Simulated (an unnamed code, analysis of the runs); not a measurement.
# Scatterers in a linear Au chain, part 2 of 3

Which defect blocks the current most, and in which spin?

unnamed code; DFT LDA, plane waves, PAW; relaxation of a chain's period (the session's first sound run).

So far, conductance of the junction (G₀): step 5 (transmission, 14 atoms, defect Li placed at the side …) 0.947.

### 7. Relaxing the junction, 13 atoms, defect two Au replaced by K, 2 periods apart

This step: DFT LDA, plane waves, PAW; relaxation of a junction in a chain, ends held (unnamed code).

System of this step: linear Au chain, two Au replaced by K, 2 periods apart. The cell holds 13 atoms: 11 Au and 2 K. Its edges and angles: a = 7.500 Å, b = 7.500 Å, c = 34.781 Å, α = 90.0°, β = 90.0°, γ = 90.0°. Regions: held atoms, 8 atoms (8 Au); free atoms, 5 atoms (3 Au and 2 K). Vacuum lies along a and b. The structure's axis is c.

5 atoms at the defect are free to relax, while 8 stay where the perfect chain has them, so that the ends still repeat as a lead.

The input, input.yaml:

```yaml
crystal:
  lattice:
    - [7.5, 0.0, 0.0]
    - [0.0, 7.5, 0.0]
    - [0.0, 0.0, 34.7814011946]
  atoms:
    - { symbol: Au, position: [0.5, 0.5, 0.0] }
    - { symbol: Au, position: [0.5, 0.5, 0.071588661] }
    - { symbol: Au, position: [0.5, 0.5, 0.143177322] }
    - { symbol: Au, position: [0.5, 0.5, 0.214765983] }
    - { symbol: Au, position: [0.5, 0.5, 0.286354644] }
    - { symbol: K, position: [0.5, 0.5, 0.375280157] }
    - { symbol: Au, position: [0.5, 0.5, 0.46420567] }
    - { symbol: K, position: [0.5, 0.5, 0.553131182] }
    - { symbol: Au, position: [0.5, 0.5, 0.642056695] }
    - { symbol: Au, position: [0.5, 0.5, 0.713645356] }
    - { symbol: Au, position: [0.5, 0.5, 0.785234017] }
    - { symbol: Au, position: [0.5, 0.5, 0.856822678] }
    - { symbol: Au, position: [0.5, 0.5, 0.928411339] }
kpoints:
  mp_grid: { grid: [1, 1, 2] }
scf:
  occupations: { method: fermi_dirac, width: 0.05 }
hamiltonian:
  xc: lda
relax:
  constraints: [{ sites: [0, 1, 2, 3, 9, 10, 11, 12] }]
  f_tol: 0.03
  max_steps: 40
```

Run with:

```console
$ dft run input.yaml --threads 4 --pin off --max-ram 8192MiB --backend cpu --events-out ev --progress --plain --runs-dir out
```

Wall time 15 s (4 threads of Intel Xeon Platinum 8375C at 2.90GHz (Ice Lake), shared host); peak memory 2.4 GiB.

Step by step:

```csv
step,energy less that of the first step (eV),largest force component (eV/Å)
1,0.0000,0.4493
2,-0.0174,0.0804
3,-0.0184,0.0140
```

Forces are held to the 16 operations that the run works with; a distortion that breaks them can't arise in this run.

The atoms that moved most (Å):

```csv
atom,dx,dy,dz,length
Au5,0.000,0.000,0.043,0.043
Au9,0.000,0.000,-0.043,0.043
K6,0.000,0.000,0.017,0.017
K8,0.000,0.000,-0.017,0.017
```

Numbers from this step:

| Quantity | Value |
| --- | --- |
| energy at zero smearing | -144484.6934 eV |

The largest force component on a free atom ends at 0.014 eV/Å, under the limit of 0.03. The first K ends nearest to Au at 3.07 Å and Au at 3.08 Å.

### 8. Transmission between the leads, 13 atoms, defect two Au replaced by K, 2 periods apart

This step: DFT LDA, plane waves, PAW; transmission of a junction in a chain (unnamed code).

The transmission is computed for this geometry in the same way.

The input, input.yaml:

```yaml
crystal:
  lattice:
    - [7.5, 0.0, 0.0]
    - [0.0, 7.5, 0.0]
    - [0.0, 0.0, 34.7814011946]
  atoms:
    - { symbol: Au, position: [0.5, 0.5, 0.0] }
    - { symbol: Au, position: [0.5, 0.5, 0.071588661] }
    - { symbol: Au, position: [0.5, 0.5, 0.143177322] }
    - { symbol: Au, position: [0.5, 0.5, 0.214765983] }
    - { symbol: Au, position: [0.5, 0.5, 0.2876032263] }
    - { symbol: K, position: [0.5, 0.5, 0.375782616] }
    - { symbol: Au, position: [0.5, 0.5, 0.4642056695] }
    - { symbol: K, position: [0.5, 0.5, 0.552628723] }
    - { symbol: Au, position: [0.5, 0.5, 0.6408081128] }
    - { symbol: Au, position: [0.5, 0.5, 0.713645356] }
    - { symbol: Au, position: [0.5, 0.5, 0.785234017] }
    - { symbol: Au, position: [0.5, 0.5, 0.856822678] }
    - { symbol: Au, position: [0.5, 0.5, 0.928411339] }
kpoints:
  mp_grid: { grid: [1, 1, 4] }
scf:
  occupations: { method: fermi_dirac, width: 0.05 }
hamiltonian:
  xc: lda
output:
  transmission:
    e_range: [-2, 2]
    de: 0.035
    kmesh: [1, 1]
    reduced_basis: true
    leads: [[12, 0]]
  dos: { projected: true, e_range: [-4, 3] }
  write_potential: true
  write_density: true
  volumetric_format: npy
```

Elapsed: 41 s, on 4 threads; peak memory 3.5 GiB.

This step gave:

```
energy at zero smearing                                      : -144484.6937 eV
transmission at the energy nearest the Fermi level, one spin : 0.008968
step of the lead's Hamiltonian                               : 60.3 meV
conductance of the junction                                  : 0.009020 G₀
```

Transmission, one spin against energy, zero at the Fermi level:

```csv
energy (eV),"transmission, one spin"
-2.000,0.135
-1.965,0.758
-1.895,0.0834
-1.790,0.0117
-1.685,0.00411
-1.615,0.00222
-1.510,8.9e-4
-1.405,2.4e-4
-1.300,2.4e-4
-1.195,0.0167
-1.090,0.0987
-1.020,0.559
-0.985,0.0966
-0.915,0.0182
-0.810,0.00642
-0.705,0.00455
-0.600,0.00455
-0.495,0.00524
-0.390,0.00636
-0.285,0.00821
-0.215,0.0112
-0.110,0.0113
-0.005,0.00897
0.100,0.00793
0.205,0.00739
0.310,0.00716
0.415,0.00717
0.485,0.00730
0.590,0.00767
0.695,0.00826
0.800,0.00910
0.905,0.0102
1.010,0.0118
1.115,0.0138
1.185,0.0156
1.290,0.0190
1.395,0.0236
1.500,0.0299
1.605,0.0390
1.710,0.0520
1.815,0.0714
1.885,0.0895
```

Open channels of the lead, one spin against energy, zero at the Fermi level:

```csv
energy (eV),"open channels of the lead, one spin"
-2.00,3
-1.90,3
-1.79,3
-1.69,3
-1.58,5
-1.48,5
-1.37,6
-1.23,6
-1.12,6
-1.02,6
-0.92,4
-0.81,4
-0.70,4
-0.60,4
-0.49,4
-0.39,4
-0.28,4
-0.18,4
-0.07,3
-0.01,3
0.07,1
0.17,1
0.28,1
0.38,1
0.48,1
0.59,1
0.69,1
0.80,1
0.91,1
1.01,1
1.11,1
1.22,1
1.36,1
1.47,1
1.57,1
1.68,1
1.78,1
1.89,1
1.99,1
```

Projected DOS an atom over height of the atomic layer and energy from the Fermi level. Layers: Au Au Au Au Au K Au K Au Au Au Au Au (hydrogen named only where alone); broadened by a Gaussian of 0.15 eV, since few k-points sample the long cell.

Ten even steps from '0' (0.0 states/eV) to '9' (15.3 states/eV), each cell a mean:
```
0000000000000
0000000000000
0000000000000
0000000000000
0000000000000
0000000000000
1121000001211
1121000001211
1011100011101
3143101013413
4334402044334
3524606064253
3422409042243
1110107010111
0010101010100
0000100010000
0001100011000
1011100011101
1111000001111
1100000000011
0000000000000
0000000000000
```
Columns: height of the atomic layer (Å) from 2.7e-10 to 32.3 (not evenly spaced); rows upwards: energy from the Fermi level (eV) from -3.98 to 1.47.

The conductance is 0.00902 G₀, with 3 channels a spin open in the lead. The lead's Hamiltonian steps by 60.3 meV, which the program calls too much for a lead. The largest term of the program's error estimate is 20 %.

### 9. Conductance and thermopower from T(E), 13 atoms

This step: Landauer integrals over the computed T(E), interpolated linearly between its energies (analysis of the runs above).

Numbers from this step:

| Item | Value |
| --- | --- |
| conductance at 300 K, interpolated from T(E) | 0.009032 G₀ |
| thermopower at 300 K | 12.38 μV/K |
| Lorenz number over L0 | 1.041 |

T(E) held rigid; rough near sharp steps of T(E). Table of conductance at 300 K by shift of the leads' level:

```csv
shift of the leads' level (eV),conductance at 300 K (G₀)
-1.65,0.00349
-1.55,0.00140
-1.30,0.00202
-1.20,0.0214
-1.10,0.157
-1.05,0.302
-0.95,0.0978
-0.85,0.0124
-0.80,0.00717
-0.70,0.00472
-0.60,0.00462
-0.55,0.00487
-0.45,0.00572
-0.35,0.00706
-0.30,0.00817
-0.20,0.0126
-0.10,0.0114
-0.05,0.00996
0.05,0.00842
0.15,0.00767
0.25,0.00729
0.30,0.00720
0.40,0.00718
0.50,0.00737
0.55,0.00753
0.65,0.00801
0.75,0.00870
0.80,0.00913
0.90,0.0102
1.00,0.0117
1.05,0.0126
1.15,0.0148
1.25,0.0177
1.30,0.0195
1.40,0.0240
1.50,0.0302
1.55,0.0342
1.65,0.0445
```

T(E) held rigid; rough near sharp steps of T(E). Thermopower at 300 K against shift of the leads' level:

```csv
shift of the leads' level (eV),thermopower at 300 K (μV/K)
-1.65,81.5
-1.30,-263
-1.15,-162
-1.00,69.4
-0.85,144
-0.70,13.5
-0.55,-9.35
-0.40,-15.7
-0.25,-31.8
-0.10,20.4
0.05,9.13
0.15,5.21
0.30,1.26
0.45,-1.86
0.60,-4.50
0.75,-6.84
0.90,-9.02
1.05,-11.1
1.20,-13.2
1.35,-15.4
1.50,-17.8
1.65,-20.3
```

The two levels move by half the bias each and T(E) is held rigid. Table of current from the zero-bias T(E) by bias:

```csv
bias (V),current from the zero-bias T(E) (μA)
0.000,0
0.100,0.0704
0.200,0.143
0.300,0.221
0.400,0.302
0.500,0.374
0.600,0.437
0.700,0.494
0.800,0.548
0.900,0.599
1.000,0.648
1.100,0.697
1.200,0.745
1.300,0.793
1.400,0.842
1.500,0.895
1.600,0.953
1.700,1.03
1.800,1.14
1.900,1.40
2.000,2.11
```

The thermopower is 12.4 μV/K. The Lorenz ratio is 1.04, where the Wiedemann-Franz law gives 1. Moving the level by up to 0.1 eV either way gives 6.9 to 20 μV/K.

### 10. Relaxation of the scattering region, 13 atoms, defect one Au replaced by Zn

This step: DFT LDA, plane waves, PAW; relaxation of a junction in a chain, ends held (unnamed code).

System of this step: linear Au chain, one Au replaced by Zn. The cell holds 13 atoms: 12 Au and 1 Zn. Cell: a = 7.500 Å, b = 7.500 Å, c = 32.117 Å, α = 90.0°, β = 90.0°, γ = 90.0°. Regions: held atoms, 7 atoms (7 Au); free atoms, 6 atoms (5 Au and 1 Zn). Vacuum lies along a and b. The structure's axis is c.

6 atoms at the defect are free to relax, while 7 stay where the perfect chain has them, so that the ends still repeat as a lead.

The input, input.yaml:

```yaml
crystal:
  lattice:
    - [7.5, 0.0, 0.0]
    - [0.0, 7.5, 0.0]
    - [0.0, 0.0, 32.1174011946]
  atoms:
    - { symbol: Au, position: [0.5, 0.5, 0.0] }
    - { symbol: Au, position: [0.5, 0.5, 0.077526632] }
    - { symbol: Au, position: [0.5, 0.5, 0.155053264] }
    - { symbol: Au, position: [0.5, 0.5, 0.232579896] }
    - { symbol: Au, position: [0.5, 0.5, 0.310106527] }
    - { symbol: Au, position: [0.5, 0.5, 0.387633159] }
    - { symbol: Zn, position: [0.5, 0.5, 0.461236684] }
    - { symbol: Au, position: [0.5, 0.5, 0.534840209] }
    - { symbol: Au, position: [0.5, 0.5, 0.612366841] }
    - { symbol: Au, position: [0.5, 0.5, 0.689893473] }
    - { symbol: Au, position: [0.5, 0.5, 0.767420104] }
    - { symbol: Au, position: [0.5, 0.5, 0.844946736] }
    - { symbol: Au, position: [0.5, 0.5, 0.922473368] }
kpoints:
  mp_grid: { grid: [1, 1, 2] }
scf:
  occupations: { method: fermi_dirac, width: 0.05 }
hamiltonian:
  xc: lda
relax:
  constraints: [{ sites: [0, 1, 2, 3, 10, 11, 12] }]
  f_tol: 0.03
  max_steps: 40
```

Run time: 14 s. Hardware: 4 threads; peak memory 2.4 GiB.

Step by step:

```csv
step,energy less that of the first step (eV),largest force component (eV/Å)
1,0.0000,0.6416
2,-0.0233,0.0741
3,-0.0240,0.0069
```

The atoms that moved most (Å):

```csv
atom,dx,dy,dz,length
Au8,0.000,0.000,-0.041,0.041
Au6,0.000,0.000,0.039,0.039
Au9,0.000,0.000,-0.011,0.011
Au5,0.000,0.000,0.009,0.009
```

Final coordinates:

```cif
data_structure
_symmetry_space_group_name_H-M 'P 1'
_symmetry_Int_Tables_number 1
_cell_length_a 7.5000
_cell_length_b 7.5000
_cell_length_c 32.1174
_cell_angle_alpha 90.000
_cell_angle_beta 90.000
_cell_angle_gamma 90.000
_cell_volume 1806.60
loop_
_atom_site_label
_atom_site_type_symbol
_atom_site_fract_x
_atom_site_fract_y
_atom_site_fract_z
_atom_site_occupancy
Au1 Au 0.50000 0.50000 0.00000 1
Au2 Au 0.50000 0.50000 0.07753 1
Au3 Au 0.50000 0.50000 0.15505 1
Au4 Au 0.50000 0.50000 0.23258 1
Au5 Au 0.50000 0.50000 0.31040 1
Au6 Au 0.50000 0.50000 0.38886 1
Zn7 Zn 0.50000 0.50000 0.46121 1
Au8 Au 0.50000 0.50000 0.53357 1
Au9 Au 0.50000 0.50000 0.61202 1
Au10 Au 0.50000 0.50000 0.68984 1
Au11 Au 0.50000 0.50000 0.76742 1
Au12 Au 0.50000 0.50000 0.84495 1
Au13 Au 0.50000 0.50000 0.92247 1
```

Numbers from this step:

* energy at zero smearing: -157599.0386 eV

The largest force component on a free atom ends at 0.007 eV/Å, under the limit of 0.03. Zn ends nearest to Au at 2.32 Å and Au at 2.32 Å.

### 11. Transmission between the leads, 13 atoms, defect one Au replaced by Zn

This step: DFT LDA, plane waves, PAW; transmission of a junction in a chain (unnamed code).

The input, input.yaml:

```yaml
crystal:
  lattice:
    - [7.5, 0.0, 0.0]
    - [0.0, 7.5, 0.0]
    - [0.0, 0.0, 32.1174011946]
  atoms:
    - { symbol: Au, position: [0.5, 0.5, 1.0e-10] }
    - { symbol: Au, position: [0.5, 0.5, 0.0775266321] }
    - { symbol: Au, position: [0.5, 0.5, 0.1550532641] }
    - { symbol: Au, position: [0.5, 0.5, 0.2325798956] }
    - { symbol: Au, position: [0.5, 0.5, 0.310398111] }
    - { symbol: Au, position: [0.5, 0.5, 0.3888591302] }
    - { symbol: Zn, position: [0.5, 0.5, 0.4612142362] }
    - { symbol: Au, position: [0.5, 0.5, 0.5335686439] }
    - { symbol: Au, position: [0.5, 0.5, 0.6120228616] }
    - { symbol: Au, position: [0.5, 0.5, 0.6898358888] }
    - { symbol: Au, position: [0.5, 0.5, 0.7674201041] }
    - { symbol: Au, position: [0.5, 0.5, 0.8449467361] }
    - { symbol: Au, position: [0.5, 0.5, 0.9224733681] }
kpoints:
  mp_grid: { grid: [1, 1, 4] }
scf:
  occupations: { method: fermi_dirac, width: 0.05 }
hamiltonian:
  xc: lda
output:
  transmission:
    e_range: [-2, 2]
    de: 0.035
    kmesh: [1, 1]
    reduced_basis: true
    leads: [[12, 0]]
  dos: { projected: true, e_range: [-4, 3] }
  write_potential: true
  write_density: true
  volumetric_format: npy
```

It took 49 s on 4 threads; peak memory 3 GiB.

Numbers from this step:

```
energy at zero smearing                                      : -157599.0218 eV
transmission at the energy nearest the Fermi level, one spin : 0.9886
channels at the energy nearest the Fermi level, one spin     : 1
step of the lead's Hamiltonian                               : 15.9 meV
conductance of the junction                                  : 1.038 G₀
```

Transmission, one spin against energy, zero at the Fermi level:

energy (eV), transmission, one spin and a bar from the least value:
```
   -2.000       1.18 #######################
   -1.895       1.19 ########################
   -1.790       1.22 #########################
   -1.685       1.24 ###########################
   -1.615       1.26 ############################
   -1.545       1.28 ##############################
   -1.510       1.26 #############################
   -1.405       1.17 ######################
   -1.300       0.86 
   -1.195       1.05 ##############
   -1.090       1.20 #########################
   -1.055       1.20 #########################
   -0.985       1.20 ########################
   -0.915       1.18 #######################
   -0.810       1.16 #####################
   -0.705       1.13 ####################
   -0.600       1.11 ##################
   -0.495       1.09 #################
   -0.390       1.08 ################
   -0.285       1.08 ################
   -0.215       1.08 ################
   -0.110       1.08 ################
   -0.040       1.13 ###################
   -0.005       0.99 #########
    0.100       0.99 #########
    0.205       0.99 #########
    0.310       0.99 #########
    0.415       0.98 #########
    0.485       0.98 #########
    0.590       0.98 ########
    0.695       0.98 ########
    0.800       0.97 ########
    0.905       0.97 ########
    1.010       0.97 ########
    1.115       0.97 ########
    1.185       0.97 ########
    1.290       0.96 #######
    1.395       0.96 #######
    1.500       0.96 #######
    1.605       0.96 #######
    1.710       0.96 #######
    1.815       0.96 #######
    1.885       0.96 #######
```

Open channels of the lead, one spin against energy, zero at the Fermi level:

energy (eV), open channels of the lead, one spin and a bar from the least value:
```
   -2.000       3.00 ############
   -1.790       3.00 ############
   -1.615       5.00 ########################
   -1.405       5.00 ########################
   -1.195       6.00 ##############################
   -0.985       4.00 ##################
   -0.810       4.00 ##################
   -0.600       4.00 ##################
   -0.390       4.00 ##################
   -0.215       4.00 ##################
   -0.005       1.00 
    0.205       1.00 
    0.415       1.00 
    0.590       1.00 
    0.800       1.00 
    1.010       1.00 
    1.185       1.00 
    1.395       1.00 
    1.605       1.00 
    1.815       1.00
```

Projected DOS an atom over height of the atomic layer and energy from the Fermi level. Layers: Au Au Au Au Au Au Zn Au Au Au Au Au Au (hydrogen named only where alone); broadened by a Gaussian of 0.15 eV, since few k-points sample the long cell.

Ten even steps from '0' (0.1 states/eV) to '9' (9.0 states/eV), each cell a mean:
```
0000000000000
0000000000000
0000000000000
0000000000000
0000000000000
1111000001111
2233200023322
2223310133222
3113310133113
4555730375554
6776850586776
7676590956767
5554380834555
2212020202122
1101020201011
1011020201101
1110220220111
1111220221111
2222110112222
2211000001122
0000000000000
0000000000000
```
Columns: height of the atomic layer (Å) from 3.2e-9 to 29.6; rows upwards: energy from the Fermi level (eV) from -3.98 to 1.47.

The conductance is 1.04 G₀, with 1 channel a spin open in the lead. The lead's Hamiltonian steps by 15.9 meV, which the program lets pass, though it counts in the error estimate.

### 12. Conductance and thermopower from T(E), 13 atoms (run 2)

This step: Landauer integrals over the computed T(E), interpolated linearly between its energies (analysis of the runs above).

Numbers from this step:

```yaml
conductance_at_300_k_interpolated_from_t_e: 1.028 G₀
thermopower_at_300_k: 5.995 μV/K
lorenz_number_over_l0: 1.011
```

T(E) held rigid; rough near sharp steps of T(E). The conductance at 300 K by shift of the leads' level:

shift of the leads' level (eV), conductance at 300 K (G₀) and a bar from the least value:
```
     -1.6       1.26 ##############################
     -1.4       1.13 #################
     -1.2       1.02 ######
     -1.0       1.20 ########################
     -0.8       1.16 ####################
     -0.6       1.11 ###############
     -0.4       1.08 ############
     -0.2       1.06 ##########
      0.0       1.03 #######
      0.2       0.99 ###
      0.4       0.98 ##
      0.6       0.98 ##
      0.8       0.97 #
      1.0       0.97 #
      1.2       0.97 #
      1.4       0.96 
      1.6       0.96
```

(Part 2 of 3 ends here.)

[Logs are printed without paths, hosts, clocks, repeated set-up lines and the standing remarks that a program may print on its own settings, such as how far it seeks lower states.]

[Hosts, paths, dates, database ids (printed as entryN), source tags and the programs' standing remarks are cut or masked in the printed files.]
